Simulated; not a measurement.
## Sn2TeO (built on the sites of a database entry of SnO), mode at Γ of 41.2i cm⁻¹, pattern of space group no. 38: energy from the parent against largest atomic shift, fitted and tested on a withheld row

System: Sn2TeO (built on the sites of a database entry of SnO), mode at Γ of 41.2i cm⁻¹, pattern of space group no. 38, 4 Sn, 2 O and 2 Te in the cell. Cell as run: a = 7.037, b = 7.037, c = 4.249 Å, angles 90.0, 90.0, 90.0°, 8 atoms. From the study “Sn2TeO in P4/mbm, a phase reached by a soft mode: following an unstable mode”.

Method: DFT PBEsol, scalar-relativistic, plane waves, PAW. Settings shared by all rows: cutoff 420 eV, Methfessel-Paxton occupations, smearing width 0.2 eV. How so shallow a well moves with the k mesh was not tested. Each path keeps the symmetry of its pattern, so a lower phase may lie along a pattern not tried. Spin-orbit coupling is left out, which can matter for the heavy elements here. The starting cell was built on a prototype and not taken from a measurement, so the phase need not exist.

The table, with one value held back:

```
largest atomic shift (Å)  energy from the parent (meV/atom)
                       0                              0.000
                    0.04                             -0.022
                    0.08                             -0.084
                    0.14                                  ?
                    0.22                             -0.463
                    0.32                             -0.542
                    0.45                              0.379
                     0.6                              4.301
```

Choose a law, fit it, and give the withheld energy from the parent (largest atomic shift = 0.14 Å).

**Law.** Measured from the parent, where it is zero, the energy is expanded in even powers of the amplitude, as for a mode whose two signs are alike. In symbols, E = c2 u² + c4 u⁴ + c6 u⁶, with energy from the parent in meV/atom.

**Fit.** Least squares on 6 rows gives c2 = -13.3569, c4 = 81.587 and c6 = -31.3853.

```
largest atomic shift (Å)  computed      fit  computed − fit
                    0.04    -0.022  -0.0212         -0.0008
                    0.08    -0.084  -0.0822         -0.0018
                    0.22    -0.463  -0.4589         -0.0041
                    0.32    -0.542  -0.5459          0.0039
                    0.45     0.379   0.3802         -0.0012
                     0.6     4.301   4.3009          0.0001
```

The quadratic term is negative, so the parent is unstable along this mode; the fit's minimum lies at u = 0.293 Å, 0.565 meV/atom down.

**Prediction.** At largest atomic shift = 0.14 Å the law predicts -0.2307 meV/atom. The computed value is -0.235 meV/atom, 0.0043 below the prediction. The row lies between fitted rows, so this is an interpolation. The miss is 1.7 times the rms residual of the fit, 0.0025.

Measured cost of this study's runs, whether or not they are used above (PBEsol, Sn2TeO, cutoff 420 eV), all on 4 threads of Arm Neoverse V1, shared host:

| run | atoms | k-mesh | q-mesh | runs | wall time |
| --- | --- | --- | --- | --- | --- |
| SCF | 4 | 4×4×4 | – | 1 | 1.6 s |
| cell relaxation | 4 | 6×6×4 | – | 1 | 22 s |
| cell relaxation | 4 | 10×10×10 | – | 1 | 43 s |
| cell relaxation | 4 | 12×12×12 | – | 1 | 63 s |
| DFPT phonons | 4 | 12×12×12 | – | 1 | 3.6 min |
| DFPT phonons | 4 | 12×12×12 | 2×2×2 | 1 | 21 min |
| SCF | 8 | 8×8×8 | – | 9 | 17 to 73 s each |
| cell relaxation | 8 | 8×8×8 | – | 2 | 6.8 to 16 min each |
| DFPT phonons | 8 | 8×8×8 | – | 1 | 26 min |
| SCF | 8 | 8×6×6 | – | 8 | 15 to 23 s each |
| cell relaxation | 8 | 8×6×6 | – | 1 | 6.3 min |
| cell relaxation | 8 | 6×6×8 | – | 1 | 25 s |
| DFPT phonons | 8 | 6×6×8 | – | 1 | 5.2 min |
| SCF | 8 | 6×6×8 | – | 17 | 10 to 66 s each |

[Logs are printed without paths, hosts, clocks, repeated set-up lines and the standing remarks that a program may print on its own settings, such as how far it seeks lower states.]

[Hosts, paths, dates, database ids (printed as entryN), source tags and the programs' standing remarks are cut or masked in the printed files.]
